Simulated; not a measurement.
```
! title: Stack of 2H-MoSe2 under Hf2CO2 MXene, upper layer turned by 180° in a perpendicular field
! method: plane-wave DFT, PBE-D3(BJ), built-in PAW (and 1 further level or step)
! program: unnamed code
! settings of one run: cutoff 420 eV, 18×18×1 k-mesh, Fermi-Dirac occupations, smearing width 0.02585 eV, 2 layers, stack of 2H-MoSe2 under Hf2CO2 MXene, upper layer turned by 180°, PAW set soft 2
! cost: 4 runs, 16 min in all on 4 threads of Arm Neoverse N1, shared host (the runs of this entry)
! notes: The program’s warnings: xc potential rough in thin density. Semilocal functionals give gaps that are too small, and excitons are not included. Spin-orbit coupling is left out, which matters for the bands of elements this heavy. The MXene’s terminations sit over the metal atoms of its far layer; the site over carbon or nitrogen, which some compounds prefer, was not run.
! gap without field: 0.837 eV
! ionisation energy, upper face: 5.22 eV
! electron affinity, upper face: 4.38 eV
! step between the vacuum levels: -0.0428 eV
! equivalent conductor thickness, atoms held: 11.1 Å
CELL_PARAMETERS angstrom
3.26606 0.00000 0.00000
-1.63303 2.82849 0.00000
0.00000 0.00000 28.87025
ATOMIC_POSITIONS crystal
Se 0.33333 0.66667 0.31174
Mo 0.00000 0.00000 0.36994
Se 0.33333 0.66667 0.42805
O 0.00000 0.00000 0.52845
Hf 0.66667 0.33333 0.56062
C 0.33333 0.66667 0.60823
Hf 0.00000 0.00000 0.65584
O 0.66667 0.33333 0.68826
```

[Logs are printed without paths, hosts, clocks, repeated set-up lines and the standing remarks that a program may print on its own settings, such as how far it seeks lower states.]

[Hosts, paths, dates, database ids (printed as entryN), source tags and the programs' standing remarks are cut or masked in the printed files.]

[Maps of the electrostatic potential energy from the program leave out the sawtooth potential of an applied field or a dipole correction, so their vacuum need not be flat; planar profiles and work functions include it.]
